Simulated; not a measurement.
**Phonons of NbInSi in the AlB2 type**

The plan: relax NbInSi in the AlB2 type, check its phonons, and, if the lattice is stable, compute its Eliashberg function and ρ(T).

Main program and level: unnamed code; DFT PBEsol, scalar-relativistic, plane waves, PAW; PAW set soft_1.

The structure was built from a prototype and need not be the compound's stable phase.

## Step 1: The structure

Symmetry: P-6m2, No. 187, hexagonal system. The conventional cell has a = 4.130 Å, b = 4.130 Å, c = 4.337 Å, α = 90.00°, β = 90.00°, γ = 120.00°. Nb has 6 In at 3.22 Å and 6 Si at 3.22 Å nearest. Nearest to Si lie 3 In at 2.38 Å and 6 Nb at 3.22 Å. Nearest to In lie 3 Si at 2.38 Å and 6 Nb at 3.22 Å. Farther neighbours are not listed.

Coordinates:

```cif
data_structure
_symmetry_space_group_name_H-M 'P-6m2'
_symmetry_Int_Tables_number 187
_cell_length_a 4.1302
_cell_length_b 4.1302
_cell_length_c 4.3368
_cell_angle_alpha 90.000
_cell_angle_beta 90.000
_cell_angle_gamma 120.000
_cell_volume 64.07
loop_
_atom_site_label
_atom_site_type_symbol
_atom_site_symmetry_multiplicity
_atom_site_Wyckoff_symbol
_atom_site_fract_x
_atom_site_fract_y
_atom_site_fract_z
_atom_site_occupancy
Nb1 Nb 1 a 0.00000 0.00000 0.00000 1
Si1 Si 1 d 0.33333 0.66667 0.50000 1
In1 In 1 f 0.66667 0.33333 0.50000 1
```

## Step 2: Relaxation

The structure is brought to rest under this functional.

The input, input.yaml:

```yaml
crystal:
  lattice:
    - [4.13024, 0.0, 0.0]
    - [-2.06512, 3.57689, 0.0]
    - [0.0, 0.0, 4.33675]
  atoms:
    - { symbol: Nb, position: [0.0, 0.0, 0.0] }
    - { symbol: Si, position: [0.33333333, 0.66666667, 0.5] }
    - { symbol: In, position: [0.66666667, 0.33333333, 0.5] }
kpoints:
  mp_grid: { grid: [9, 9, 8] }
hamiltonian:
  xc: pbesol
  pseudopotentials: { kind: paw, paw: { folder: soft_1 }, xc_functional: pbe }
scf:
  occupations: { method: gaussian, width: 0.1 }
output:
  forces: true
  stress: true
  eigenvalues: true
relax:
  adjacent_minimum: "off"
  f_tol: 0.005
  max_steps: 80
  cell: { stress_tol: 0.05 }
```

The run is started by

```
$ dft run input.yaml --threads 4 --pin off --max-ram 12288MiB --backend cpu --events-out ev --progress --plain --runs-dir out
```

Numbers of over 12 decimals in the logs are rounded to 6 here.

The log of the run:

```text
Engine: dft, aarch64-unknown-linux-gnu
Pseudopotentials: kind: paw
Pseudopotential: Nb, paw, valence charge 13, recommended cutoff 420 eV (normal), soft_1/Nb.paw
Pseudopotential: Si, paw, valence charge 4, recommended cutoff 420 eV (normal), soft_1/Si.paw
Pseudopotential: In, paw, valence charge 13, recommended cutoff 420 eV (normal), soft_1/In.paw
Functional definition: PBEsol
  exchange = pbesol_x
  correlation = pbesol_c
Crystal: 3 atoms, lattice volume = 64.069 Å³
Basis set: ecut = 420 eV, 1203 PW (Γ), exchange–correlation on 60×60×60 points (8 copies of the dense FFT grid, shifted against one another)
Bands: 19, of which v1, the nominal top of the filled ones, is band 15 counted from 1 (14 counted from 0)
Symmetry: 12 space group operations
Space group: P-6m2 (ITA 187), of the structure as read, at distance tolerance 4.0e-5 Å
k-points: 60 of 648 (time reversal used)
Non-local potential: Nb, projectors of the file, l = 0: 3, l = 1: 2, l = 2: 2, l = 3: 1
Non-local potential: Si, projectors of the file, l = 0: 2, l = 1: 2, l = 2: 1
Non-local potential: In, projectors of the file, l = 0: 2, l = 1: 2, l = 2: 2, l = 3: 1
PAW form: soft (Blöchl's): semilocal exchange-correlation on the pseudo side does not see the compensation charge
PAW frozen core: Nb, regenerated for the run's functional, and the local potential with it (the file was generated under x = pbe(κ = 0.804, μ = 0.219515), c = pbe(β = 0.066725))
PAW frozen core: Si, regenerated for the run's functional, and the local potential with it (the file was generated under x = pbe(κ = 0.804, μ = 0.219515), c = pbe(β = 0.066725))
PAW frozen core: In, regenerated for the run's functional, and the local potential with it (the file was generated under x = pbe(κ = 0.804, μ = 0.219515), c = pbe(β = 0.066725))
PAW one-centre angular grid: Nb, 590 points (default); XC on 64 Gauss nodes
PAW one-centre angular grid: Si, 110 points (default); XC on 64 Gauss nodes
PAW one-centre angular grid: In, 590 points (default); XC on 64 Gauss nodes
Initial density: superposition of atomic densities (chi_scale 0.1, normalization cell, long waves kept (reshape's long-wave potential 0.00 eV rms))
Initial wavefunctions: pseudopotential atomic-orbital guess
Functional: x = pbesol(κ = 0.804, μ = 0.123457), c = pbesol(β = 0.046)
SCF iter   1: F=—  HF=-10640.471227 eV  |F-HF|=—  |Δ(HF+E_count)|=         —  Δρ=6.24e-2  dr2=5.64e0  ethr=3.10e-3  ⟨swp⟩=6.1  Hψ=6299  notcnv=0
preconditioner: auto → Kerker (q_TF=auto, 2.404 Å⁻¹)  [metal: Δε(μ)=0.006 eV  Ē_g=10.420 eV  σ=0.100 eV  W_gap=0.04  n_scr=20 (ndim 8)  ℏωp=21.8 eV  f_vac=0.000  D(μ)=2.02/eV (n_scr^D=20)]
SCF iter   2: F=—  HF=-10639.394370 eV  |F-HF|=—  |Δ(HF+E_count)|=    1.08e0  Δρ=1.96e-2  dr2=2.63e-1  ethr=3.10e-3  ⟨swp⟩=3.0  Hψ=2849  notcnv=0  defer=3
SCF iter   3: F=—  HF=-10639.350658 eV  |F-HF|=—  |Δ(HF+E_count)|=   4.37e-2  Δρ=9.80e-3  dr2=4.51e-2  ethr=8.77e-4  ⟨swp⟩=2.9  Hψ=2012  notcnv=0  defer=2
SCF iter   4: F=—  HF=-10639.345513 eV  |F-HF|=—  |Δ(HF+E_count)|=   5.15e-3  Δρ=1.61e-3  dr2=1.92e-3  ethr=1.50e-4  ⟨swp⟩=2.4  Hψ=1727  notcnv=0  defer=2
SCF iter   5: F=—  HF=-10639.345016 eV  |F-HF|=—  |Δ(HF+E_count)|=   4.97e-4  Δρ=3.42e-4  dr2=8.73e-5  ethr=6.42e-6  ⟨swp⟩=2.1  Hψ=1684  notcnv=0  defer=2
SCF iter   6: F=—  HF=-10639.345002 eV  |F-HF|=—  |Δ(HF+E_count)|=   1.45e-5  Δρ=9.11e-5  dr2=1.05e-5  ethr=2.91e-7  ⟨swp⟩=2.0  Hψ=1689  notcnv=0  defer=2
SCF iter   7: F=—  HF=-10639.345001 eV  |F-HF|=—  |Δ(HF+E_count)|=   1.33e-6  Δρ=3.57e-5  dr2=1.30e-6  ethr=3.49e-8  ⟨swp⟩=2.0  Hψ=1408  notcnv=0  defer=2
SCF iter   8: F=-10639.345000 eV  HF=-10639.345000 eV  |F-HF|=4.71e-8  |Δ(HF+E_count)|=   2.23e-7  Δρ=1.03e-5  dr2=7.43e-8  ethr=3.33e-10  ⟨swp⟩=3.8  Hψ=4673  notcnv=0
the search or the solves at the SCF's close seem to have found levels that the self-consistency loop had missed (the run counts 1). By its estimate they hold under 1e-12 electrons; where the run keeps them, the occupations were computed again with them
SCF 1 converged in 8 iterations: F = -10639.345000 eV  dr2 = 7.43e-8
  greatest PAW one-centre occupation: 0.997 electrons in one spin orbital (limit 2), on the Nb atom at site 0 (counted from 0), in its partial waves of l = 0
relax step   1: F+E_penalty+E_count = -10639.34500027 eV  Δ(F+E_penalty+E_count) = +0.000e0 eV  max|allowed force component| = 7.401e-17 eV/Å  Δτ_max = 0.0000 Å  P = -5.859 GPa  Ω = 64.069 Å³  (8 SCF iters, dr2 threshold 1.00e-7 eV, accepted)
Crystal: 3 atoms, lattice volume = 61.556 Å³
Basis set: ecut = 420 eV, 1183 PW (Γ), exchange–correlation on 60×60×60 points (8 copies of the dense FFT grid, shifted against one another)
Initial density: handed on by an earlier stage of this run
Initial wavefunctions: those handed on with the density
iter 1 solved again at ethr=2.74e-5 eV; its pass at ethr=3.10e-3 eV (dr2=8.21e-3 eV) is discarded
SCF iter   1: F=—  HF=-10639.775982 eV  |F-HF|=—  |Δ(HF+E_count)|=         —  Δρ=4.66e-3  dr2=7.69e-3  ethr=2.74e-5  ⟨swp⟩=2.0  Hψ=7659  notcnv=0
preconditioner: auto → Kerker (q_TF=auto, 2.420 Å⁻¹)  [metal: Δε(μ)=0.024 eV  Ē_g=10.388 eV  σ=0.100 eV  W_gap=0.13  n_scr=20 (ndim 8)  ℏωp=22.2 eV  f_vac=0.000  D(μ)=3.32/eV (n_scr^D=28)]
SCF iter   2: F=—  HF=-10639.774768 eV  |F-HF|=—  |Δ(HF+E_count)|=   1.21e-3  Δρ=2.56e-3  dr2=2.62e-3  ethr=2.56e-5  ⟨swp⟩=1.2  Hψ=1163  notcnv=0
SCF iter   3: F=—  HF=-10639.774259 eV  |F-HF|=—  |Δ(HF+E_count)|=   5.09e-4  Δρ=6.14e-4  dr2=3.83e-4  ethr=8.74e-6  ⟨swp⟩=1.9  Hψ=1387  notcnv=0
SCF iter   4: F=—  HF=-10639.774182 eV  |F-HF|=—  |Δ(HF+E_count)|=   7.69e-5  Δρ=1.82e-4  dr2=3.05e-5  ethr=1.28e-6  ⟨swp⟩=2.1  Hψ=1436  notcnv=0
SCF iter   5: F=—  HF=-10639.774176 eV  |F-HF|=—  |Δ(HF+E_count)|=   6.11e-6  Δρ=6.47e-5  dr2=3.26e-6  ethr=1.02e-7  ⟨swp⟩=2.7  Hψ=1976  notcnv=0
SCF iter   6: F=-10639.774175 eV  HF=-10639.774175 eV  |F-HF|=5.20e-8  |Δ(HF+E_count)|=   6.97e-7  Δρ=1.33e-5  dr2=1.15e-7  ethr=1.00e-9  ⟨swp⟩=3.6  Hψ=4711  notcnv=0
SCF 2 converged in 6 iterations: F = -10639.774175 eV  dr2 = 1.15e-7
relax step   2: F+E_penalty+E_count = -10639.77417499 eV  Δ(F+E_penalty+E_count) = -4.292e-1 eV  max|allowed force component| = 1.203e-16 eV/Å  Δτ_max = 0.0000 Å  P = -5.004 GPa  Ω = 61.556 Å³  energy of the carried Pulay correction = +1.716e-4 eV  (6 SCF iters, dr2 threshold 3.00e-7 eV, accepted)
Crystal: 3 atoms, lattice volume = 59.215 Å³
Basis set: ecut = 420 eV, 1147 PW (Γ), exchange–correlation on 60×60×60 points (8 copies of the dense FFT grid, shifted against one another)
[...]
relax step   8: F+E_penalty+E_count = -10641.76247278 eV  Δ(F+E_penalty+E_count) = -3.769e-1 eV  max|allowed force component| = 7.787e-17 eV/Å  Δτ_max = 0.0000 Å  P = +5.538 GPa  Ω = 49.941 Å³  energy of the carried Pulay correction = +1.064e-3 eV  (6 SCF iters, dr2 threshold 3.00e-7 eV, accepted)
relax step   9: F+E_penalty+E_count = -10641.92547164 eV  Δ(F+E_penalty+E_count) = -1.630e-1 eV  max|allowed force component| = 5.551e-17 eV/Å  Δτ_max = 0.0000 Å  P = -0.201 GPa  Ω = 52.275 Å³  energy of the carried Pulay correction = +8.715e-4 eV  (6 SCF iters, dr2 threshold 3.00e-7 eV, accepted)
relax step  10: F+E_penalty+E_count = -10641.92684293 eV  Δ(F+E_penalty+E_count) = -1.371e-3 eV  max|allowed force component| = 1.634e-16 eV/Å  Δτ_max = 0.0000 Å  P = -1.098 GPa  Ω = 52.518 Å³  energy of the carried Pulay correction = +8.518e-4 eV  (6 SCF iters, dr2 threshold 3.00e-7 eV, accepted)
relax step  11: F+E_penalty+E_count = -10641.92884084 eV  Δ(F+E_penalty+E_count) = -1.998e-3 eV  max|allowed force component| = 3.084e-17 eV/Å  Δτ_max = 0.0000 Å  P = +0.175 GPa  Ω = 52.040 Å³  energy of the carried Pulay correction = +8.905e-4 eV  (6 SCF iters, dr2 threshold 3.00e-7 eV, accepted)
relax step  12: F+E_penalty+E_count = -10641.92887313 eV  Δ(F+E_penalty+E_count) = -3.229e-5 eV  max|allowed force component| = 1.037e-16 eV/Å  Δτ_max = 0.0000 Å  P = +0.004 GPa  Ω = 52.106 Å³  energy of the carried Pulay correction = +8.852e-4 eV  (6 SCF iters, dr2 threshold 1.21e-7 eV, accepted)
relax step  13: F+E_penalty+E_count = -10641.93115700 eV  Δ(F+E_penalty+E_count) = -2.284e-3 eV  max|allowed force component| = 1.022e-16 eV/Å  Δτ_max = 0.0000 Å  P = +0.113 GPa  Ω = 52.106 Å³  stress off target by 1.72e-1 GPa  SCF on the basis re-selected at this cell (its energy is not comparable with the rows above)  (6 SCF iters)
relax step  14: F+E_penalty+E_count = -10641.93118636 eV  Δ(F+E_penalty+E_count) = -2.935e-5 eV  max|allowed force component| = 1.634e-16 eV/Å  Δτ_max = 0.0000 Å  P = +0.005 GPa  Ω = 52.155 Å³  energy of the carried Pulay correction = -4.715e-6 eV  (6 SCF iters, dr2 threshold 7.37e-8 eV, accepted)
iter 1 solved again at ethr=3.71e-8 eV; its pass at ethr=3.10e-3 eV (dr2=1.11e-5 eV) is discarded
SCF iter   1: F=—  HF=-10641.931187 eV  |F-HF|=—  |Δ(HF+E_count)|=         —  Δρ=1.48e-6  dr2=5.35e-10  ethr=3.71e-8  ⟨swp⟩=3.0  Hψ=8931  notcnv=0
eigensolver tolerance schedule: the retry pair's looser diagonalisation over-reported the residual by 20789.85 of it (diagonalisation noise at 0.33 of the residual, at the tolerance the schedule requests for it); recorded, not acted on — ethr = c·dr2/N_el stays at c = 1.0e-1
preconditioner: auto → none  [metal: Δε(μ)=0.023 eV  Ē_g=10.953 eV  σ=0.100 eV  W_gap=0.13  n_scr=8 (ndim 8)  ℏωp=24.1 eV  f_vac=0.000  D(μ)=1.87/eV (n_scr^D=8)]
SCF iter   2: F=—  HF=-10641.931192 eV  |F-HF|=—  |Δ(HF+E_count)|=   5.42e-6  Δρ=7.19e-7  dr2=2.85e-10  ethr=1.78e-12  ⟨swp⟩=3.0  Hψ=2404  notcnv=0
SCF iter   3: F=—  HF=-10641.931192 eV  |F-HF|=—  |Δ(HF+E_count)|=  3.46e-11  Δρ=4.03e-7  dr2=4.02e-11  ethr=1.00e-12  ⟨swp⟩=1.9  Hψ=1239  notcnv=0
iter 4 did not close the SCF: its close was put off for the readings that it lacked (scf_convergence_deferred on its scf_iter line)
SCF iter   4: F=-10641.931192 eV  HF=-10641.931192 eV  |F-HF|=1.82e-12  |Δ(HF+E_count)|=  9.09e-12  Δρ=6.54e-8  dr2=3.93e-12  ethr=1.00e-12  ⟨swp⟩=1.0  Hψ=1140  notcnv=0
iter 5 did not close the SCF: its close was put off for the readings that it lacked (scf_convergence_deferred on its scf_iter line)
SCF iter   5: F=-10641.931192 eV  HF=-10641.931192 eV  |F-HF|=3.64e-12  |Δ(HF+E_count)|=  1.82e-12  Δρ=3.11e-8  dr2=7.48e-13  ethr=1.00e-12  ⟨swp⟩=1.0  Hψ=1140  notcnv=0
iter 6 did not close the SCF: its close was put off for the readings that it lacked (scf_convergence_deferred on its scf_iter line)
SCF iter   6: F=-10641.931192 eV  HF=-10641.931192 eV  |F-HF|=3.64e-12  |Δ(HF+E_count)|=    0.00e0  Δρ=1.55e-8  dr2=2.02e-13  ethr=1.00e-12  ⟨swp⟩=1.0  Hψ=1140  notcnv=0
iter 7 did not close the SCF: its close was put off for the readings that it lacked (scf_convergence_deferred on its scf_iter line)
SCF iter   7: F=-10641.931192 eV  HF=-10641.931192 eV  |F-HF|=1.82e-12  |Δ(HF+E_count)|=    0.00e0  Δρ=6.16e-9  dr2=2.35e-14  ethr=1.00e-12  ⟨swp⟩=1.0  Hψ=1140  notcnv=0
SCF iter   8: F=-10641.931192 eV  HF=-10641.931192 eV  |F-HF|=1.82e-12  |Δ(HF+E_count)|=    0.00e0  Δρ=1.57e-9  dr2=2.21e-15  ethr=1.00e-12  ⟨swp⟩=2.7  Hψ=3032  notcnv=0
SCF 15 converged in 8 iterations: F = -10641.931192 eV  dr2 = 2.21e-15
relax step  15: F+E_penalty+E_count = -10641.93119207 eV  Δ(F+E_penalty+E_count) = -5.716e-6 eV  max|allowed force component| = 1.650e-16 eV/Å  Δτ_max = 0.0000 Å  P = +0.005 GPa  Ω = 52.155 Å³  stress off target by 6.74e-3 GPa  SCF on the basis re-selected at this cell (its energy is not comparable with the rows above)  (8 SCF iters)
basis re-selected at this cell: Δ(F+E_penalty+E_count) = -5.716e-6 eV, ΔP = -0.000 GPa vs the last step (what re-selecting the basis moved, of the pressure what is left beyond the Pulay correction that the steps carried, after the strain that the cell walked since its last selection, with what the two solves' SCF thresholds leave and, on support functions, any second-order correction that the steps lacked; it is no m [...]
SCF converged after 8 iterations
Free energy (F): -10641.931192 eV
Harris-Foulkes:  -10641.931192 eV  (|F-HF|=1.82e-12)
Internal energy: -10641.921847 eV  (E = F + TS)
E sigma→0 (E₀):  -10641.926519 eV
Entropy (-TS):   -0.009345 eV (-3.115 meV/atom)
Fermi energy:    14.888877 eV
--- Per-component energies (eV) ---
  E_band       = -47.425732
  E_kinetic    = 635.838137
  E_local      = -1790.751984  (includes V_loc(G=0)·N_el)
  E_nonlocal   = 447.442402
  E_hartree    = 699.057668
  E_xc         = -364.185492
  E_vxc        = -340.181412  (∫ρ·V_xc dr)
  E_paw        = -7662.161809  (= ΣΔE_a)
  E_vpaw       = -397.888423  (= ΣTr[D̂ρ^β])
  E_aug_tail   = 0.000213  (compensation charges beyond the density's cutoff)
  E_ewald      = -2607.617155
  E_core_change = 0.456174  (= ΣΔE_core)
  E_smearing   = -0.009345  (= −TS)
  E_closure    = 0.000000  (closes the sum)
  Σ components = -10641.931192   (vs F -10641.931192, Δ=0.00e0)
--- Forces (eV/Å), atoms counted from 1 ---
  atom   1  Nb     0.00000000    -0.00000000    -0.00000000
  atom   2  Si    -0.00000000     0.00000000     0.00000000
  atom   3  In     0.00000000     0.00000000     0.00000000
  max |Σ_I F_I| component: 1.71e-16 eV/Å
--- Stress (GPa, compression-positive) ---
        0.006736       0.000000      -0.000000
        0.000000       0.006736      -0.000000
       -0.000000      -0.000000       0.000746
  P = ⅓ Tr σ = 0.0047 GPa (0.047 kbar)
--- Band table (eV; the first three rows and the last of 60) ---
  k-point 0: bands = [... 11 lower, 10.3003, 10.9612, 12.2415, 15.1290, 15.1290, 17.5420, 17.5420, 18.7397]
  k-point 1: bands = [... 11 lower, 10.6185, 11.2677, 12.8313, 14.5223, 14.5223, 17.9714, 17.9714, 18.5197]
  k-point 2: bands = [... 11 lower, 11.5265, 12.1398, 13.3279, 13.4114, 13.4114, 16.5595, 17.9548, 17.9548]
  k-point 59: bands = [... 11 lower, 10.6051, 11.7439, 12.7279, 14.8602, 14.9536, 16.1262, 16.1716, 16.3687]
--- Relaxed structure (13 steps of the walk, 13 accepted, 2 SCFs on fresh bases) ---
  F+E_penalty+E_count = -10641.93119207 eV   max|allowed force component| = 1.650e-16 eV/Å   (the final SCF, on the basis selected at the relaxed cell)
  cell:  # Å, volume = 52.1555 Å³
    - [4.679578, 6.098892221752855e-17, 0]
    - [-2.339789, 4.052633, 0]
    - [0, 0, 2.750148]
  atoms:
    - { symbol: Nb, position: [0, 0, 0] }
    - { symbol: Si, position: [0.333333, 0.666667, 0.5] }
    - { symbol: In, position: [0.666667, 0.333333, 0.5] }
```

Wall time 30 s (4 threads of Arm Neoverse V1, shared host); peak memory 0.45 GiB; 1.8 min of CPU time.

Step by step:

| step | energy less that of the first step (eV) | largest force component (eV/Å) | pressure (GPa) | volume (Å³) |
| --- | --- | --- | --- | --- |
| 1 | 0.0000 | 0.0000 | -5.86 | 64.07 |
| 2 | -0.4292 | 0.0000 | -5.00 | 61.56 |
| 3 | -0.8222 | 0.0000 | -4.01 | 59.22 |
| 4 | -1.1440 | 0.0000 | -2.27 | 56.81 |
| 5 | -1.4298 | 0.0000 | -1.36 | 54.97 |
| 6 | -1.7294 | 0.0000 | -1.44 | 53.63 |
| 7 | -2.0406 | 0.0000 | 2.67 | 51.29 |
| 8 | -2.4175 | 0.0000 | 5.54 | 49.94 |
| 9 | -2.5805 | 0.0000 | -0.20 | 52.28 |
| 10 | -2.5818 | 0.0000 | -1.10 | 52.52 |
| 11 | -2.5838 | 0.0000 | 0.17 | 52.04 |
| 12 | -2.5839 | 0.0000 | 0.00 | 52.11 |
| 13* | -2.5862 | 0.0000 | 0.11 | 52.11 |
| 14 | -2.5862 | 0.0000 | 0.00 | 52.16 |
| 15* | -2.5862 | 0.0000 | 0.00 | 52.16 |

Relaxation steps marked * repeat the geometry before them on a plane-wave basis chosen anew for their cell, so energy and pressure can jump there.

The run keeps the 12 symmetry operations that it works with, so distortions that break them were not tested.

| cell as run | before | after | change |
| --- | --- | --- | --- |
| a (Å) | 4.130 | 4.680 | +13.3 % |
| b (Å) | 4.130 | 4.680 | +13.3 % |
| c (Å) | 4.337 | 2.750 | -36.6 % |
| volume (Å³/atom) | 21.36 | 17.39 | -18.6 % |

The relaxed structure:

```cif
data_structure
_symmetry_space_group_name_H-M 'P 1'
_symmetry_Int_Tables_number 1
_cell_length_a 4.6796
_cell_length_b 4.6796
_cell_length_c 2.7501
_cell_angle_alpha 90.000
_cell_angle_beta 90.000
_cell_angle_gamma 120.000
_cell_volume 52.16
loop_
_atom_site_label
_atom_site_type_symbol
_atom_site_fract_x
_atom_site_fract_y
_atom_site_fract_z
_atom_site_occupancy
Nb1 Nb 0.00000 0.00000 0.00000 1
Si2 Si 0.33333 0.66667 0.50000 1
In3 In 0.66667 0.33333 0.50000 1
```

Numbers from this step:

| Quantity | Value |
| --- | --- |
| pressure | 0.004739 GPa |
| volume per atom | 17.39 Å³/atom |
| metallic on mesh | yes |
| gap on the k-mesh | 0 eV |

The largest force is now zero by symmetry and the largest stress component 0.0067 GPa.

## Step 3: Relaxing cell and atoms

The cell moved far, so the relaxation is started again from the new cell to confirm it.

input.yaml, the sections that differ from step 2:

```yaml
crystal:
  lattice:
    - [4.6795777791, 0.0, 0.0]
    - [-2.3397888896, 4.0526332357, 0.0]
    - [0.0, 0.0, 2.7501480584]
  atoms:
    - { symbol: Nb, position: [0.0, 0.0, 0.0] }
    - { symbol: Si, position: [0.3333333333, 0.6666666667, 0.5] }
    - { symbol: In, position: [0.6666666667, 0.3333333333, 0.5] }
kpoints:
  mp_grid: { grid: [9, 9, 10] }
# hamiltonian, scf, output, relax: as in step 2
```

The log of the run:

```text
[the first part of the log is left out]
  E_paw        = -7662.191467  (= ΣΔE_a)
  E_vpaw       = -397.947646  (= ΣTr[D̂ρ^β])
  E_aug_tail   = 0.000217  (compensation charges beyond the density's cutoff)
  E_ewald      = -2605.202106
  E_core_change = 0.456174  (= ΣΔE_core)
  E_smearing   = -0.007685  (= −TS)
  E_closure    = -0.000000  (closes the sum)
  Σ components = -10641.948230   (vs F -10641.948230, Δ=0.00e0)
[...]
--- Stress (GPa, compression-positive) ---
        0.049940      -0.000000      -0.000000
       -0.000000       0.049940       0.000000
        0.000000       0.000000      -0.012890
  P = ⅓ Tr σ = 0.0290 GPa (0.290 kbar)
--- Band table (eV; the first three rows and the last of 72) ---
[...]
--- Relaxed structure (4 steps of the walk, 4 accepted, 1 SCFs on fresh bases) ---
[...]
cell:  # Å, volume = 52.1839 Å³
    - [4.696322, 2.8970717980779427e-11, 0]
    - [-2.348161, 4.067134, 0]
    - [0, 0, 2.732057]
  atoms:
    - { symbol: Nb, position: [0, 0, 0] }
    - { symbol: Si, position: [0.333333, 0.666667, 0.500000] }
    - { symbol: In, position: [0.666667, 0.333333, 0.500000] }
```

Run time: 11 s. Hardware: 4 threads; peak memory 0.44 GiB; 41 s of CPU time.

Relaxation path:

| step | energy less that of the first step (eV) | largest force component (eV/Å) | pressure (GPa) | volume (Å³) |
| --- | --- | --- | --- | --- |
| 1 | 0.0000 | 0.0000 | -0.14 | 52.16 |
| 2 | -0.0020 | 0.0000 | 0.38 | 52.09 |
| 3 | -0.0023 | 0.0000 | -0.27 | 52.31 |
| 4 | -0.0024 | 0.0000 | 0.03 | 52.18 |
| 5 | -0.0024 | 0.0000 | 0.03 | 52.18 |

The log counts 1 steps on a newly chosen plane-wave basis, not all of them marked here; energy and pressure can jump at such steps.

| conventional cell, symmetrised | before | after | change |
| --- | --- | --- | --- |
| a (Å) | 4.680 | 4.696 | +0.4 % |
| b (Å) | 4.680 | 4.696 | +0.4 % |
| c (Å) | 2.750 | 2.732 | -0.7 % |
| volume (Å³/atom) | 17.39 | 17.39 | +0.1 % |

The relaxed structure:

```
Nb Si In
1.0
     4.69632    0.00000    0.00000
    -2.34816    4.06713    0.00000
     0.00000    0.00000    2.73206
Nb Si In
1 1 1
Direct
  0.00000 0.00000 0.00000
  0.33333 0.66667 0.50000
  0.66667 0.33333 0.50000
```

This step gave:

```yaml
pressure: 0.02900 GPa
```

The largest force is now zero by symmetry and the largest stress component 0.050 GPa.

[end of part 1 of 3]

[Logs are printed without paths, hosts, clocks, repeated set-up lines and the standing remarks that a program may print on its own settings, such as how far it seeks lower states.]

[Hosts, paths, dates, database ids (printed as entryN), source tags and the programs' standing remarks are cut or masked in the printed files.]
